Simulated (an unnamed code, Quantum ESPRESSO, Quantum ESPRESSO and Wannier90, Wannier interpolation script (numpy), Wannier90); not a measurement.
## Spin Hall response of free-standing triangular V monolayer, spacing 2.68 A

How well does free-standing triangular V monolayer, spacing 2.68 A turn a charge current into a spin current?

Program: Quantum ESPRESSO and Wannier90. Level of theory: PBE, plane waves, spinors with spin–orbit coupling; Wannier interpolation. Results are calculated unless marked as measured.

### 1. The starting structure

The cell holds 1 atom: 1 V. Its edges and angles: a = 2.680 Å, b = 2.680 Å, c = 14.000 Å, α = 90.0°, β = 90.0°, γ = 120.0°. model lattice. Vacuum lies along c.

 

### 2. Self-consistent run

Without spin–orbit coupling the anomalous Hall conductivity of a collinear magnet vanishes, so the run uses two-component states. It also sets the energy scale for the windows of the Wannier step. With the coupling on, the direction of the moments lowers the symmetry and decides which components may be finite.

Starting order: parallel moments, majority spin along (0.00, 0.00, 1.00).

Contents of scf.in:

```
&control
  calculation = 'scf', prefix = 'w', outdir = './tmp', pseudo_dir = './pseudo'
/
&system
  ibrav = 0, nat = 1, ntyp = 1
  ecutwfc = 85
  occupations = 'smearing', smearing = 'gauss', degauss = 0.009996
  nbnd = 29
  noncolin = .true., lspinorb = .true.
  starting_magnetization(1) = 0.173, angle1(1) = 0.0000, angle2(1) = 0.0000
/
&electrons
  conv_thr = 1e-09, mixing_beta = 0.4, mixing_mode = 'plain', electron_maxstep = 100
/
CELL_PARAMETERS angstrom
 2.68000000 0.00000000 0.00000000
 -1.34000000 2.32094800 0.00000000
 0.00000000 0.00000000 14.00000000
ATOMIC_SPECIES
 V 1.0 V.upf
ATOMIC_POSITIONS crystal
 V 0.00000000 0.00000000 0.50000000
K_POINTS automatic
 9 9 1 0 0 0
```

Started as:

```bash
$ OMP_NUM_THREADS=1 mpirun -n 2 pw.x -nk 2 -in scf.in > scf.out
```

Log:

```text
[excerpt: banner, timings and solver notes left out]
Program PWSCF v.7.5 starts
     bravais-lattice index     =            0
     lattice parameter (alat)  =       5.0645  a.u.
     unit-cell volume          =     587.6583 (a.u.)^3
     number of atoms/cell      =            1
     number of atomic types    =            1
     number of electrons       =        13.00
     number of Kohn-Sham states=           29
     kinetic-energy cutoff     =      85.0000  Ry
     charge density cutoff     =     340.0000  Ry
     scf convergence threshold =      1.0E-09
     mixing beta               =       0.4000
     number of iterations used =            8  plain     mixing
     Exchange-correlation= PBE
                           (   1   4   3   4   0   0   0)
     Noncollinear calculation with spin-orbit
     celldm(1)=   5.064466  celldm(2)=   0.000000  celldm(3)=   0.000000
     celldm(4)=   0.000000  celldm(5)=   0.000000  celldm(6)=   0.000000
     crystal axes: (cart. coord. in units of alat)
               a(1) = (   1.000000   0.000000   0.000000 )
               a(2) = (  -0.500000   0.866025   0.000000 )
               a(3) = (   0.000000   0.000000   5.223881 )
     reciprocal axes: (cart. coord. in units 2 pi/alat)
               b(1) = (  1.000000  0.577350 -0.000000 )
               b(2) = (  0.000000  1.154701  0.000000 )
               b(3) = (  0.000000 -0.000000  0.191429 )
     PseudoPot. # 1 for V  read from file:
     ./pseudo/V.upf
     Pseudo is Norm-conserving + core correction, Zval = 13.0
     Generated using ONCVPSP code by D. R. Hamann
     atomic species   valence    mass     pseudopotential
     V                13.00     1.00000     V ( 1.00)
     24 Sym. Ops., with inversion, found
   Cartesian axes
     site n.     atom                  positions (alat units)
         1        V      tau(   1) = (   0.0000000   0.0000000   2.6119403  )
     number of k points=    12  Gaussian smearing, width (Ry)=  0.0100
                       cart. coord. in units 2pi/alat
        k(    1) = (   0.0000000   0.0000000   0.0000000), wk =   0.0123457
        k(    2) = (   0.0000000   0.1283001   0.0000000), wk =   0.0740741
        k(    3) = (   0.0000000   0.2566001   0.0000000), wk =   0.0740741
        k(    4) = (   0.0000000   0.3849002   0.0000000), wk =   0.0740741
        k(    5) = (   0.0000000   0.5132003   0.0000000), wk =   0.0740741
        k(    6) = (   0.1111111   0.1924501   0.0000000), wk =   0.0740741
        k(    7) = (   0.1111111   0.3207502   0.0000000), wk =   0.1481481
        k(    8) = (   0.1111111   0.4490502   0.0000000), wk =   0.1481481
[... cut ...]
          k = 0.1111 0.5774 0.0000 (  7742 PWs)   bands (ev):
   -65.1821 -65.1820 -39.7158 -39.7157 -38.9846 -38.9845 -38.6974 -38.6974
    -3.0766  -3.0765  -2.1690  -2.1688   0.0032   0.0033   0.0573   0.0574
     0.3507   0.3507   3.2498   3.2498   6.5724   6.5728   6.5910   6.5912
     8.5530   8.5534   9.6848   9.6850  10.3597
          k = 0.2222 0.3849 0.0000 (  7769 PWs)   bands (ev):
   -65.1972 -65.1972 -39.6745 -39.6744 -38.9283 -38.9282 -38.7073 -38.7072
    -1.9926  -1.9925  -1.9470  -1.9470  -1.8881  -1.8880  -0.2816  -0.2815
    -0.1055  -0.1054   2.5166   2.5166   4.7147   4.7151   6.9478   6.9479
     8.3258   8.3260   8.5026   8.5027  10.9031
          k = 0.2222 0.5132 0.0000 (  7743 PWs)   bands (ev):
   -65.1777 -65.1776 -39.7040 -39.7039 -38.9453 -38.9452 -38.7787 -38.7786
    -2.2715  -2.2715  -1.8345  -1.8344  -0.8947  -0.8947  -0.5471  -0.5470
     0.0428   0.0429   4.2682   4.2683   6.8483   6.8487   7.5806   7.5808
     9.3689   9.3691   9.9558   9.9562  10.1672
          k = 0.3333 0.5774 0.0000 (  7758 PWs)   bands (ev):
   -65.1709 -65.1708 -39.7061 -39.7060 -38.9013 -38.9013 -38.8629 -38.8628
    -1.5067  -1.5067  -1.5001  -1.5000  -1.2988  -1.2986  -1.2742  -1.2741
     0.1109   0.1110   6.6388   6.6389   6.6574   6.6576   7.7855   7.7857
     8.7344   8.7349  10.0854  10.0858  10.0930
     the Fermi energy is    -1.1480 ev
!    total energy              =    -147.43171514 Ry
     estimated scf accuracy    <          1.2E-10 Ry
     smearing contrib. (-TS)   =      -0.00093091 Ry
     internal energy E=F+TS    =    -147.43078423 Ry
     The total energy is F=E-TS. E is the sum of the following terms:
     one-electron contribution =    -385.00086830 Ry
     hartree contribution      =     190.07886110 Ry
     xc contribution           =     -22.69511043 Ry
     ewald contribution        =      70.18633339 Ry
     total magnetization       =     0.00     0.00     0.00 Bohr mag/cell
     absolute magnetization    =     0.00 Bohr mag/cell
     convergence has been achieved in  55 iterations
     XML data file, charge density, pseudopotentials, collected wavefunctions
     Called by init_run:
     Called by electrons:
     Called by c_bands:
     Called by *egterg:
     Called by h_psi:
                                        0.00s GPU  (    1100 calls)
     General routines
     Parallel routines
=------------------------------------------------------------------------------=
   JOB DONE.
=------------------------------------------------------------------------------=
=------------------------------------------------------------------------------=
   JOB DONE.
=------------------------------------------------------------------------------=
```

The job ended after 3.1 min (2 MPI ranks of Arm Neoverse V2, shared host; 6.2 min of CPU time).

Read from the output:

* Fermi energy: -1.148 eV
* magnetization: 0, 0, 0 μB
* absolute magnetization: 0 μB

The spin moment in the sphere vanishes on all atoms.

The moments are lost.

### 3. States along a path

A path that lies mostly off the mesh serves as the test of the interpolation.

Contents of bands.in:

```
&control
  calculation = 'bands', prefix = 'w', outdir = './tmp', pseudo_dir = './pseudo', verbosity = 'low'
/
&system
  ibrav = 0, nat = 1, ntyp = 1
  ecutwfc = 85
  occupations = 'smearing', smearing = 'gauss', degauss = 0.009996
  nbnd = 29
  noncolin = .true., lspinorb = .true.
  starting_magnetization(1) = 0.173, angle1(1) = 0.0000, angle2(1) = 0.0000
/
&electrons
  conv_thr = 1e-09, mixing_beta = 0.4, mixing_mode = 'plain', electron_maxstep = 100, diago_full_acc = .true.
/
CELL_PARAMETERS angstrom
 2.68000000 0.00000000 0.00000000
 -1.34000000 2.32094800 0.00000000
 0.00000000 0.00000000 14.00000000
ATOMIC_SPECIES
 V 1.0 V.upf
ATOMIC_POSITIONS crystal
 V 0.00000000 0.00000000 0.50000000
K_POINTS crystal_b
4
 0.00000000 0.00000000 0.00000000 10
 0.50000001 -0.00000001 0.00000000 10
 0.33333334 0.33333332 0.00000000 10
 0.00000000 0.00000000 0.00000000 10
```

Started as:

```bash
$ OMP_NUM_THREADS=1 mpirun -n 2 pw.x -nk 2 -in bands.in > bands.out
```

Log:

```text
[excerpt: banner, timings and solver notes left out]
[banner, memory and clock lines left out]
     bravais-lattice index     =            0
     lattice parameter (alat)  =       5.0645  a.u.
     unit-cell volume          =     587.6583 (a.u.)^3
     number of atoms/cell      =            1
     number of atomic types    =            1
     number of electrons       =        13.00
     number of Kohn-Sham states=           29
     kinetic-energy cutoff     =      85.0000  Ry
     charge density cutoff     =     340.0000  Ry
     Exchange-correlation= PBE
[...]
The potential is recalculated from file :
     ./tmp/w.save/charge-density
     Starting wfcs are   20 randomized atomic wfcs +    9 random wfcs
     Band Structure Calculation
MPI_ABORT was invoked on rank 1 in communicator MPI_COMM_WORLD
  Errorcode: 105
NOTE: invoking MPI_ABORT causes Open MPI to kill all MPI processes.
You may or may not see output from other processes, depending on
exactly when Open MPI kills them.
"abort". This may have caused other processes in the application to be
terminated by signals sent by prterun (as reported here).
"abort". This may have caused other processes in the application to be
terminated by signals sent by prterun (as reported here).
```

Wall time 27 s (2 MPI ranks).

The run ended with an error.

### 4. Non-self-consistent run

This interface needs every point of a uniform mesh, without symmetry, and many empty states for the outer window.

Contents of nscf.in:

```
&control
  calculation = 'nscf', prefix = 'w', outdir = './tmp', pseudo_dir = './pseudo', verbosity = 'low'
/
&system
  ibrav = 0, nat = 1, ntyp = 1
  ecutwfc = 85
  occupations = 'smearing', smearing = 'gauss', degauss = 0.009996
  nbnd = 89
  noncolin = .true., lspinorb = .true.
  starting_magnetization(1) = 0.173, angle1(1) = 0.0000, angle2(1) = 0.0000
  nosym = .true., noinv = .true.
/
&electrons
  conv_thr = 1e-09, mixing_beta = 0.4, mixing_mode = 'plain', electron_maxstep = 100, diago_full_acc = .true.
/
CELL_PARAMETERS angstrom
 2.68000000 0.00000000 0.00000000
 -1.34000000 2.32094800 0.00000000
 0.00000000 0.00000000 14.00000000
ATOMIC_SPECIES
 V 1.0 V.upf
ATOMIC_POSITIONS crystal
 V 0.00000000 0.00000000 0.50000000
K_POINTS crystal
36
 0.0000000000 0.0000000000 0.0000000000 0.02777778
 0.0000000000 0.1666666667 0.0000000000 0.02777778
 0.0000000000 0.3333333333 0.0000000000 0.02777778
 ... (the rest of the uniform mesh)
```

Started as:

```bash
$ OMP_NUM_THREADS=1 mpirun -n 2 pw.x -nk 2 -in nscf.in > nscf.out
```

Log:

```text
[excerpt: banner, timings and solver notes left out]
[banner, memory and clock lines left out]
     bravais-lattice index     =            0
     lattice parameter (alat)  =       5.0645  a.u.
     unit-cell volume          =     587.6583 (a.u.)^3
     number of atoms/cell      =            1
     number of atomic types    =            1
     number of electrons       =        13.00
     number of Kohn-Sham states=           89
     kinetic-energy cutoff     =      85.0000  Ry
     charge density cutoff     =     340.0000  Ry
[...]
21.6693  21.6695  22.0549  22.0550  23.3535  23.3536  23.4184  23.4185
    24.1498  24.1500  24.2029  24.2045  25.3875  25.3877  27.5645  27.5647
    27.7762  27.7769  28.0406  28.0408  28.9098  28.9099  29.2872  29.2873
    29.4546  29.4547  30.0448  30.0450  30.5801  30.5803  31.1403  31.1415
    32.4123
     the Fermi energy is    -1.1118 ev
     (compare with:    -1.1480 eV, computed in scf)
     XML data file, pseudopotentials, collected wavefunctions
                                        0.00s GPU  (    1003 calls)
                                        0.00s GPU  (    1003 calls)
```

Elapsed: 6.1 min, on 2 MPI ranks; 12 min of CPU time.

### 5. The interface to Wannier90

Overlaps between neighbouring points give spreads and the position operator; the spin matrices serve the spin current.

Contents of pw2wan.in:

```
&inputpp
  outdir = './tmp', prefix = 'w', seedname = 'w'
  write_mmn = .true., write_amn = .true., write_spn = .true., spn_formatted = .true.
/
```

Started as:

```bash
$ OMP_NUM_THREADS=1 mpirun -n 2 pw2wannier90.x -in pw2wan.in > pw2wannier90.out
```

Log:

```text
[excerpt: banner, timings and solver notes left out]
[banner, memory and clock lines left out]
     Reading nscf_save data
     ./tmp/w.save/
     IMPORTANT: XC functional enforced from input :
     Exchange-correlation= PBE
                           (   1   4   3   4   0   0   0)
     Any further DFT definition will be discarded
     Please, verify this is what you really want
     Reading collected, re-writing distributed wavefunctions
      Spin CASE ( non-collinear )
  Wannier mode is: standalone
  -----------------
  *** Reading nnkp
  -----------------
[...]
0.000000    0.000000    2.611940  1  1  1    1.000000
[... cut ...]
  *** Compute  A projections
  Number of local k points =       36
  AMN calculated
  ---------------
  *** Compute  M
  ---------------
  Number of local k points =       36
  MMN calculated
  ------------------
  *** Compute  Spin
  ------------------
  Number of local k points =       36
  SPIN calculated
  *** Orbital terms are not computed
  *** SHC terms are not computed
  ----------------
  *** Write bands
  ----------------
  *** Plot info is not printed
  *** Parity info is not printed
  ------------
  *** Stop pp
  ------------
     Internal routines:
     Internal routines:
```

It took 57 s on 2 MPI ranks.

(Continued in part 2 of 2.)

[Logs and program files are shortened in this print: banners, set-up blocks, solver, clock and traceback lines can be left out without a mark of their own.]

[Logs are printed without paths, hosts, clocks, repeated set-up lines and the standing remarks that a program may print on its own settings, such as how far it seeks lower states.]

[Hosts, paths, dates, database ids (printed as entryN), source tags and the programs' standing remarks are cut or masked in the printed files.]

[Where a cell is said to come from a database of computed structures, the database is the Materials Project.]

[Lattice constants of own cells that a recipe calls measured were typed without a cited source.]
